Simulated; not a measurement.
**Simulated STM of Cr monolayer on V(100), started ferromagnetic**

What would an STM show on Cr monolayer on V(100), started ferromagnetic at several biases?

Program: an electronic-structure code. Level of theory: plane-wave DFT, PBE, built-in PAW, in the first sound run; inputs show where later runs differ. Results are calculated unless marked as measured.

Most raw output is cut from this account.

### Step 1. The structure

The cell holds 12 atoms: 10 V and 2 Cr. Its edges and angles: a = 4.271 Å, b = 4.271 Å, c = 24.467 Å, α = 90.0°, β = 90.0°, γ = 90.0°. Vacuum lies along c.

Structure file:

```cif
data_structure
_symmetry_space_group_name_H-M 'P 1'
_symmetry_Int_Tables_number 1
_cell_length_a 4.2709
_cell_length_b 4.2709
_cell_length_c 24.4671
_cell_angle_alpha 90.000
_cell_angle_beta 90.000
_cell_angle_gamma 90.000
_cell_volume 446.30
loop_
_atom_site_label
_atom_site_type_symbol
_atom_site_fract_x
_atom_site_fract_y
_atom_site_fract_z
_atom_site_occupancy
V1 V 0.00000 0.50000 0.34741 1
V2 V 0.50000 0.00000 0.34741 1
V3 V 0.00000 0.00000 0.40912 1
V4 V 0.50000 0.50000 0.40912 1
V5 V 0.00000 0.50000 0.47084 1
V6 V 0.50000 0.00000 0.47084 1
V7 V 0.00000 0.00000 0.53255 1
V8 V 0.50000 0.50000 0.53255 1
V9 V 0.00000 0.50000 0.59427 1
V10 V 0.50000 0.00000 0.59427 1
Cr11 Cr 0.00000 0.00000 0.65259 1
Cr12 Cr 0.50000 0.50000 0.65259 1
```

### Step 2. Relaxing the slab

The structure is relaxed first, because levels and dipoles at a surface follow the positions of the outer atoms.

Contents of input.yaml:

```yaml
crystal:
  lattice:
    - [4.2709249584, 0.0, 0.0]
    - [0.0, 4.2709249584, 0.0]
    - [0.0, 0.0, 24.4670980392]
  atoms:
    - { symbol: V, position: [0.0, 0.5, 0.347405319] }
    - { symbol: V, position: [0.5, 0.0, 0.347405319] }
    - { symbol: V, position: [0.0, 0.0, 0.4091208522] }
    - { symbol: V, position: [0.5, 0.5, 0.4091208522] }
    - { symbol: V, position: [0.0, 0.5, 0.4708363853] }
    - { symbol: V, position: [0.5, 0.0, 0.4708363853] }
    - { symbol: V, position: [0.0, 0.0, 0.5325519185] }
    - { symbol: V, position: [0.5, 0.5, 0.5325519185] }
    - { symbol: V, position: [0.0, 0.5, 0.5942674516] }
    - { symbol: V, position: [0.5, 0.0, 0.5942674516] }
    - { symbol: Cr, position: [0.0, 0.0, 0.652594681], spin: 3.0 }
    - { symbol: Cr, position: [0.5, 0.5, 0.652594681], spin: 3.0 }
magnetization:
  spin_polarized: true
kpoints:
  mp_grid: { grid: [7, 7, 1] }
hamiltonian:
  xc: pbe
scf:
  occupations: { method: fermi_dirac, width: 0.1 }
  convergence: { dr2_threshold: 1.0e-08 }
efield:
  axis: 3
  dipole_correction: true
  ramp_position: 0.97
  ramp_width: 0.06
relax:
  f_tol: 0.015
  max_steps: 90
  constraints: [{ sites: [0, 1, 2, 3] }]
output:
  write_potential: true
  write_density: true
  volumetric_format: npy
```

Started as:

```sh
dft run input.yaml --threads 4 --pin off --max-ram 6144MiB --backend cpu --events-out ev --progress --plain --runs-dir out
```

Elapsed: 8.6 min, on 4 threads of Arm Neoverse N1, shared host; peak memory 1.8 GiB.

The steps of the relaxation:

```csv
step,energy less that of the first step (eV),largest force component (eV/Å)
1,0.0000,0.5960
2,-0.1017,0.3708
3,-0.1241,0.0573
4,-0.1245,0.0144
```

Forces are held to the 16 operations that the run works with; a distortion that breaks them can't arise in this run.

The atoms that moved most (Å):

```csv
atom,dx,dy,dz,length
Cr11,0.000,0.000,-0.210,0.210
Cr12,0.000,0.000,-0.210,0.210
V6,0.000,0.000,-0.074,0.074
V5,0.000,0.000,-0.074,0.074
V8,0.000,0.000,-0.072,0.072
V7,0.000,0.000,-0.072,0.072
V9,0.000,0.000,-0.061,0.061
V10,0.000,0.000,-0.061,0.061
```

Numbers from this step:

| Property | Result |
| --- | --- |
| energy at zero smearing | -35873.3176 eV |
| total moment | 3.512 μB |
| work function, upper face | 3.722 eV |
| dipole along the normal | 9.78e-4 e·Å |

Site moment by atom:

| atom | site moment (μB) |
| --- | --- |
| V1 | 0.59 |
| V2 | 0.59 |
| V3 | -0.22 |
| V4 | -0.22 |
| V5 | -0.05 |
| V6 | -0.05 |
| V7 | -0.12 |
| V8 | -0.12 |
| V9 | -0.66 |
| V10 | -0.66 |
| Cr11 | 2.03 |
| Cr12 | 2.03 |

The relaxation took 4 steps and lowered the energy by 0.12 eV; the largest force on the free atoms ends at 0.014 eV/Å.

The work function of the upper face is 3.72 eV.

### Step 3. Band densities for the images

This step: plane-wave DFT, PBE, built-in PAW; Tersoff-Hamann images.

In the Tersoff-Hamann model the current follows the density of the states between the Fermi level and the bias, at the tip's place. That density is a faint tail, so the mesh is dense, empty bands are added and converged tightly, and narrow windows give the spectrum.

Contents of input.yaml:

```yaml
crystal:
  lattice:
    - [4.2709249584, 0.0, 0.0]
    - [0.0, 4.2709249584, 0.0]
    - [0.0, 0.0, 24.4670980392]
  atoms:
    - { symbol: V, position: [0.0, 0.5, 0.347405319] }
    - { symbol: V, position: [0.5, 0.0, 0.347405319] }
    - { symbol: V, position: [0.0, 0.0, 0.4091208522] }
    - { symbol: V, position: [0.5, 0.5, 0.4091208522] }
    - { symbol: V, position: [0.0, 0.5, 0.467828614] }
    - { symbol: V, position: [0.5, 0.0, 0.467828614] }
    - { symbol: V, position: [0.0, 0.0, 0.5295937279] }
    - { symbol: V, position: [0.5, 0.5, 0.5295937279] }
    - { symbol: V, position: [0.0, 0.5, 0.5917726428] }
    - { symbol: V, position: [0.5, 0.0, 0.5917726428] }
    - { symbol: Cr, position: [0.0, 0.0, 0.6440301779], spin: 3.0 }
    - { symbol: Cr, position: [0.5, 0.5, 0.6440301779], spin: 3.0 }
magnetization:
  spin_polarized: true
kpoints:
  mp_grid: { grid: [14, 14, 1] }
hamiltonian:
  xc: pbe
scf:
  occupations: { method: fermi_dirac, width: 0.05 }
  convergence: { dr2_threshold: 1.0e-09 }
  n_extra_bands: 25
efield:
  axis: 3
  dipole_correction: true
  ramp_position: 0.97
  ramp_width: 0.06
output:
  band_densities:
    - { e_range: [-0.3, 0] }
    - { e_range: [-1.0, 0] }
    - { e_range: [-2.0, 0] }
    - { e_range: [0, 0.3] }
    - { e_range: [0, 1.0] }
    - { e_range: [0, 2.0] }
    - { e_range: [-2.0, -1.8] }
    - { e_range: [-1.8, -1.6] }
    - { e_range: [-1.6, -1.4] }
    - { e_range: [-1.4, -1.2] }
    - { e_range: [-1.2, -1.0] }
    - { e_range: [-1.0, -0.8] }
    - { e_range: [-0.8, -0.6] }
    - { e_range: [-0.6, -0.4] }
    - { e_range: [-0.4, -0.2] }
    - { e_range: [-0.2, 0.0] }
    - { e_range: [0.0, 0.2] }
    - { e_range: [0.2, 0.4] }
    - { e_range: [0.4, 0.6] }
    - { e_range: [0.6, 0.8] }
    - { e_range: [0.8, 1.0] }
    - { e_range: [1.0, 1.2] }
    - { e_range: [1.2, 1.4] }
    - { e_range: [1.4, 1.6] }
    - { e_range: [1.6, 1.8] }
    - { e_range: [1.8, 2.0] }
  band_residual_tolerance: 0.0001
  dos: { projected: true, e_range: [-5, 4] }
  write_potential: true
  write_density: true
  volumetric_format: npy
```

The job ended after 17 min (4 threads; peak memory 3.6 GiB; 68 min of CPU time).

Numbers from this step:

* energy at zero smearing: -35873.3386 eV
* total moment: 2.555 μB
* work function, lower face: 3.844 eV
* dipole along the normal: 0.01233 e·Å
* decay constant at -0.3 V: 0.9817 Å⁻¹
* decay constant at -1 V: 1.017 Å⁻¹
* decay constant at -2 V: 1.062 Å⁻¹
* decay constant at +0.3 V: 0.9535 Å⁻¹
* decay constant at +1 V: 0.9240 Å⁻¹
* decay constant at +2 V: 0.8919 Å⁻¹
* step between the vacuum levels: -0.1223 eV

Tip height over the top atom over a1 and a2. Constant current at the density 2.727e-04 e/Å^3, sample bias +0.3 V.

Ten even steps from '_' (2.980 Å) to '@' (3.017 Å), each cell a mean:
```
@@@@@@%%%%##**++==--::....__________....::--==++**##%%%%@@@@
@@@@@@%%%%##**++++==--::....______....::--==++++**##%%%%@@@@
%%%%%%######**++++==----::::......::::----==++++**######%%%%
########******++++======--------------======++++******######
**************++++++++==================++++++++************
======++++++++++++++++++++++++++++++++++++++++++++++++++====
------======++++++******##############******++++++======----
::::::::----==++++****######%%%%%%######****++++==----::::::
........::--==++++**####%%%%@@@@@@%%%%####**++++==--::......
______..::::--==++**##%%%%@@@@@@@@@@%%%%##**++==--::::..____
______....::--==++**##%%@@@@@@@@@@@@@@%%##**++==--::....____
______....::--==++**##%%%%@@@@@@@@@@%%%%##**++==--::....____
____....::--==++++**##%%%%@@@@@@@@@@%%%%##**++++==--::....__
....::::----==++++**######%%%%%%%%%%######**++++==----::::..
--------======++++******##############******++++======------
==========++++++++**************************++++++++========
++++++++++++++++++++++++++==========++++++++++++++++++++++++
########******++++++======----------======++++++******######
%%%%######****++++==----::::::::::::::----==++++****######%%
@@@@%%%%####**++++==--::..............::--==++++**####%%%%@@
@@@@@@%%%%##**++==--::::..__________..::::--==++**##%%%%@@@@
@@@@@@@@%%##**++==--::....__________....::--==++**##%%@@@@@@
```
Columns: a1 from 0 to 0.967; rows upwards: a2 from 0 to 0.967.

Tip height over the top atom over a1 and a2. Constant current at the density 1.166e-04 e/Å^3, sample bias +1 V.

Ten even steps from '0' (4.487 Å) to '9' (4.513 Å), each cell a mean:
```
999887654321100000112345678899
999877654322100000122345677899
888776654332211111223345667788
777666554443322222334445566677
555555554444443334444445555555
444444445555555555555554444444
333334445556666666665554443333
112223445667777877776654432221
011123345677888988877654332111
000112345678899999887654321100
000012345678899999887654321000
000112345678899999887654321100
000122345677899999877654322100
111223345667788888776654332211
222334445566677777666554443322
334444445555555555555554444443
555555554444444444444445555555
666665554443333333334445556666
877776654432221112223445667777
988877654332111011123345677888
999887654321100000112345678899
999887654321000000012345678899
```
Columns: a1 from 0 to 0.967; rows upwards: a2 from 0 to 0.967.

Tip height over the top atom over a1 and a2. Constant current at the density 2.247e-04 e/Å^3, sample bias +2 V.

Ten even steps from '0' (4.477 Å) to '9' (4.521 Å), each cell a mean:
```
999987654321100000112345678999
999887654322110001122345678899
888777654432211111223445677788
777766554443333233334445566777
666655555444444444444455555666
444444555555555555555555544444
333334445566667776666554443333
222233445667778887776654433222
011123345677889998877654332111
000112345678899999887654321100
000012345678999999987654321000
000112345678999999987654321100
001122345678899999887654322110
111223445677788888777654432211
233334445566777777766554443333
444444455555666666655555444444
555555555544444444444555555555
776666554443333333334445566667
887776654433222222233445667778
998877654332111011123345677889
999887654321100000112345678899
999987654321000000012345678999
```
Columns: a1 from 0 to 0.967; rows upwards: a2 from 0 to 0.967.

Tip height over the top atom over a1 and a2. Constant current at the density 3.003e-05 e/Å^3, sample bias -2 V.

Values in Å, 12 rows by 16 columns, each cell a mean:
```
4.490 4.491 4.494 4.497 4.501 4.504 4.506 4.508 4.508 4.507 4.505 4.503 4.499 4.496 4.493 4.490
4.493 4.495 4.496 4.499 4.501 4.503 4.504 4.506 4.506 4.505 4.504 4.502 4.500 4.498 4.496 4.494
4.499 4.499 4.500 4.500 4.501 4.501 4.501 4.501 4.501 4.501 4.501 4.501 4.501 4.500 4.499 4.499
4.503 4.503 4.502 4.501 4.500 4.499 4.498 4.497 4.497 4.497 4.498 4.500 4.501 4.502 4.503 4.503
4.507 4.506 4.505 4.502 4.500 4.497 4.494 4.492 4.492 4.493 4.495 4.498 4.501 4.503 4.505 4.507
4.509 4.508 4.506 4.503 4.499 4.496 4.492 4.490 4.489 4.491 4.494 4.497 4.501 4.504 4.507 4.508
4.508 4.507 4.505 4.503 4.499 4.496 4.493 4.490 4.490 4.491 4.494 4.497 4.501 4.504 4.506 4.508
4.506 4.505 4.504 4.502 4.500 4.498 4.496 4.494 4.493 4.495 4.496 4.499 4.501 4.503 4.504 4.506
4.501 4.501 4.501 4.501 4.501 4.500 4.499 4.499 4.499 4.499 4.500 4.500 4.501 4.501 4.501 4.501
4.497 4.497 4.498 4.500 4.501 4.502 4.503 4.503 4.503 4.503 4.502 4.501 4.500 4.499 4.498 4.497
4.492 4.493 4.495 4.498 4.501 4.503 4.505 4.507 4.507 4.506 4.505 4.502 4.500 4.497 4.494 4.492
4.489 4.491 4.494 4.497 4.501 4.504 4.507 4.508 4.509 4.508 4.506 4.503 4.499 4.496 4.492 4.490
```
Columns: a1 from 0 to 0.967; rows upwards: a2 from 0 to 0.967.

Density over a1 and a2. Constant height 4.5 Å over the top atom, sample bias -0.3 V.

Ten even steps from '_' (1.36 × 1e-5 e/Å³) to '@' (1.38 × 1e-5 e/Å³), each cell a mean:
```
______..::--==++**##%%%%@@@@@@@@@@@@@@%%%%##**++==--::..____
__....::--==++++**##%%%%@@@@@@@@@@@@@@%%%%##**++++==--::....
::::::--==++******####%%%%%%%%@@%%%%%%%%####******++==--::::
----==++++********##########################********++++==--
==++++++**********########**********########**********++++++
**********####************++++++++++************####********
##############********++++====--====++++********############
%%%%%%%%%%####******++====--::::::--====++******####%%%%%%%%
@@@@@@@@%%####****++==--::::......::::--==++****####%%@@@@@@
@@@@@@@@%%%%##**++==--::....______....::--==++**##%%%%@@@@@@
@@@@@@@@@@%%##**++==--::..__________..::--==++**##%%@@@@@@@@
@@@@@@@@%%%%##**++==--::..__________..::--==++**##%%%%@@@@@@
@@@@@@@@%%%%##**++++==--::....__....::--==++++**##%%%%@@@@@@
@@%%%%%%%%####******++==--::::::::::--==++******####%%%%%%%%
##############********++++==------==++++********############
******########**********++++++==++++++**********########****
++++++************####******************####************++++
--====++++********##########################********++++====
::::--====++******####%%%%%%%%%%%%%%%%%%####******++====--::
....::::--==++****####%%@@@@@@@@@@@@@@%%####****++==--::::..
____....::--==++**##%%%%@@@@@@@@@@@@@@%%%%##**++==--::....__
______..::--==++**##%%@@@@@@@@@@@@@@@@@@%%##**++==--::..____
```
Columns: a1 from 0 to 0.967; rows upwards: a2 from 0 to 0.967.

Local density of states 4 A over the top atom against energy, zero at the Fermi level; values in e/(Å³ eV):

```csv
energy (eV),mean over the cell,over the first top atom,over the second top atom,over Cr (atom 11),over V (atom 9)
-1.90,6.7e-6,5.8e-6,5.8e-6,5.8e-6,7.5e-6
-1.70,7.9e-6,6.4e-6,6.4e-6,6.4e-6,9.0e-6
-1.50,1.8e-5,1.8e-5,1.8e-5,1.8e-5,1.9e-5
-1.30,2.5e-5,2.5e-5,2.5e-5,2.5e-5,2.6e-5
-1.10,3.9e-5,3.7e-5,3.7e-5,3.7e-5,4.0e-5
-0.90,4.2e-5,4.1e-5,4.1e-5,4.1e-5,4.3e-5
-0.70,3.0e-5,2.9e-5,2.9e-5,2.9e-5,3.1e-5
-0.50,4.0e-5,3.7e-5,3.7e-5,3.7e-5,4.2e-5
-0.30,9.3e-5,9.1e-5,9.1e-5,9.1e-5,9.5e-5
-0.10,1.3e-4,1.3e-4,1.3e-4,1.3e-4,1.3e-4
0.10,1.6e-4,1.6e-4,1.6e-4,1.6e-4,1.6e-4
0.30,1.3e-4,1.2e-4,1.2e-4,1.2e-4,1.3e-4
0.50,1.8e-4,1.8e-4,1.8e-4,1.8e-4,1.8e-4
0.70,7.5e-4,7.8e-4,7.8e-4,7.8e-4,7.2e-4
0.90,2.8e-4,3.1e-4,3.1e-4,3.1e-4,2.4e-4
1.10,2.1e-4,2.2e-4,2.2e-4,2.2e-4,2.0e-4
1.30,1.8e-4,2.0e-4,2.0e-4,2.0e-4,1.7e-4
1.50,1.5e-4,1.7e-4,1.7e-4,1.7e-4,1.3e-4
1.70,2.6e-4,2.9e-4,2.9e-4,2.9e-4,2.4e-4
1.90,4.7e-4,5.3e-4,5.3e-4,5.3e-4,4.2e-4
```

Table of spin polarisation of the vacuum states at 4 A by energy, zero at the Fermi level:

```csv
energy (eV),mean over the cell,over the first top atom,over the second top atom,over Cr (atom 11),over V (atom 9)
-1.90,-0.195,-0.365,-0.365,-0.365,-0.0784
-1.70,0.417,0.358,0.358,0.358,0.444
-1.50,0.815,0.847,0.847,0.847,0.786
-1.30,0.807,0.849,0.849,0.849,0.767
-1.10,0.813,0.879,0.879,0.879,0.747
-0.90,0.825,0.878,0.878,0.878,0.769
-0.70,0.620,0.701,0.701,0.701,0.530
-0.50,0.0517,0.0934,0.0934,0.0934,-0.00376
-0.30,0.194,0.240,0.240,0.240,0.137
-0.10,0.596,0.638,0.638,0.638,0.549
0.10,0.708,0.740,0.740,0.740,0.671
0.30,0.740,0.804,0.804,0.804,0.676
0.50,0.779,0.875,0.875,0.875,0.681
0.70,-0.541,-0.509,-0.509,-0.509,-0.577
0.90,0.0757,0.161,0.161,0.161,-0.0287
1.10,-0.684,-0.626,-0.626,-0.626,-0.745
1.30,-0.706,-0.660,-0.660,-0.660,-0.761
1.50,-0.685,-0.615,-0.615,-0.615,-0.774
1.70,-0.786,-0.742,-0.742,-0.742,-0.840
1.90,-0.806,-0.794,-0.794,-0.794,-0.829
```

States from 0 to 2 eV. The planar mean of the window's density by height over the top atom:

```
height over the top atom (Å)  planar mean of the window's density (e/Å³)
                        1.50                                      0.0356
                        1.75                                      0.0247
                        2.00                                      0.0167
                        2.25                                      0.0112
                        2.50                                     0.00742
                        2.75                                     0.00488
                        3.00                                     0.00319
                        3.25                                     0.00207
                        3.50                                     0.00134
                        3.75                                      8.6e-4
                        4.00                                      5.5e-4
                        4.25                                      3.5e-4
                        4.50                                      2.2e-4
                        4.75                                      1.4e-4
                        5.00                                      9.0e-5
                        5.25                                      5.7e-5
                        5.50                                      3.6e-5
                        5.75                                      2.3e-5
                        6.00                                      1.4e-5
                        6.25                                      9.1e-6
                        6.50                                      5.8e-6
                        6.75                                      3.7e-6
                        7.00                                      2.4e-6
```

Projected DOS per atom over height of the atomic layer and energy from the Fermi level. Layers: V2 V2 V2 V2 V2 Cr2 from below.

Ten even steps from '0' (0.10 states/eV) to '9' (4.18 states/eV), each cell a mean:
```
356664
443444
631122
210114
411114
922212
521312
423333
434334
444346
444445
321224
121123
343334
222222
012222
011110
000000
000000
000000
000000
000000
```
Columns: height of the atomic layer (Å) from 8.5 to 15.8 (not evenly spaced); rows upwards: energy from the Fermi level (eV) from -4.97 to 2.17.

Site moment by atom:

```
atom  site moment (μB)
  V1              0.10
  V2              0.10
  V3             -0.11
  V4             -0.11
  V5             -0.01
  V6             -0.01
  V7             -0.18
  V8             -0.18
  V9             -0.65
 V10             -0.65
Cr11              2.02
Cr12              2.02
```

Spin density in the ca plane at fractional y = 0.000, with atoms of V and Cr within 0.2 Å of it.

Ten even steps from '0' (-0.7 e/Å³) to '9' (2.8 e/Å³), each cell a mean:
```
22222211111222111111223674222222222222222222
22222221112222211111122332222222222222222222
22222222222222221111112222222222222222222222
22222222222222222211111122222222222222222222
22222222222222222211001111222222222222222222
22222222222221222211001111222222222222222222
22222222222222222211111112222222222222222222
22222222222222222111111222222222222222222222
22222222112222211111122222222222222222222222
22222211111222111111222443222222222222222222
22222211111222211122223795222222222222222222
```
Columns run along c (16.0 Å, from fractional 0.29 to 0.94 of the cell), rows up along a (4.3 Å). Atoms in or near the plane, at fractional coordinates: V at (0.35, 0.50), V at (0.41, 0.00), V at (0.47, 0.50), V at (0.53, 0.00), V at (0.59, 0.50), Cr at (0.64, 0.00).

(Part 1 of 2 ends here.)

[Logs are printed without paths, hosts, clocks, repeated set-up lines and the standing remarks that a program may print on its own settings, such as how far it seeks lower states.]

[Hosts, paths, dates, database ids (printed as entryN), source tags and the programs' standing remarks are cut or masked in the printed files.]
